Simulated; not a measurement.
Records of electronic-structure calculations.

## Li(100) slab (120 atoms): repeated cells from small to large

The cell holds 120 atoms: 120 Li. Its edges and angles: a = 21.060 Å, b = 17.550 Å, c = 19.265 Å, α = 90.0°, β = 90.0°, γ = 90.0°. It derives from Li (bcc). bcc Li (a = 3.51 A), (100) slab of 4 repeat layers, 6 x 5 surface cells, 14 A of vacuum; every coordinate displaced by a Gaussian of 0.05 A. Vacuum lies along c.

```yaml
method: Kohn-Sham DFT, PBE, PAW (set soft_2), plane waves (and 1 further level or step)
program: unnamed code
settings_of_one_run: cutoff 420 eV, 2×2×1 k-mesh, Methfessel-Paxton occupations, smearing width 0.15 eV, threads 9, outputs asked (dos, eigenvalues, forces, populations), repeats 1×1×1, PAW set soft 2
cost: 9 runs, 7.4 min in all on 1 × NVIDIA H100 80GB HBM3 with 9 threads of AMD EPYC 7R13 (Zen 3), shared host (the runs of this entry)
notes: Each time is a single run, so ratios and crossover are rough. The bases also began from different starting densities. 32 levels are partly filled, by over 2 % (on the run’s k-points), as in a metal. Beside vacuum, support functions can miss their usual error bounds without a warning.
free_energy_per_atom: -204.5007 eV/atom
r_m_s_force_component: 0.0675 eV/Å
wall_time_of_the_9_dft_runs: 7.4 min
```

Repeating the cell at Γ samples more k-points: in plane waves the energy difference from the dense mesh goes from -8.26 meV/atom at 120 atoms to 0 at 480, and the force difference from 21 to 0.002 meV/Å. With plane waves, the time grows as the 1.5 power of the atom count between the two largest sizes, 240 and 480 atoms. The smaller run is short enough for fixed overheads to flatten this slope.

[Logs are printed without paths, hosts, clocks, repeated set-up lines and the standing remarks that a program may print on its own settings, such as how far it seeks lower states.]

[Hosts, paths, dates, database ids (printed as entryN), source tags and the programs' standing remarks are cut or masked in the printed files.]
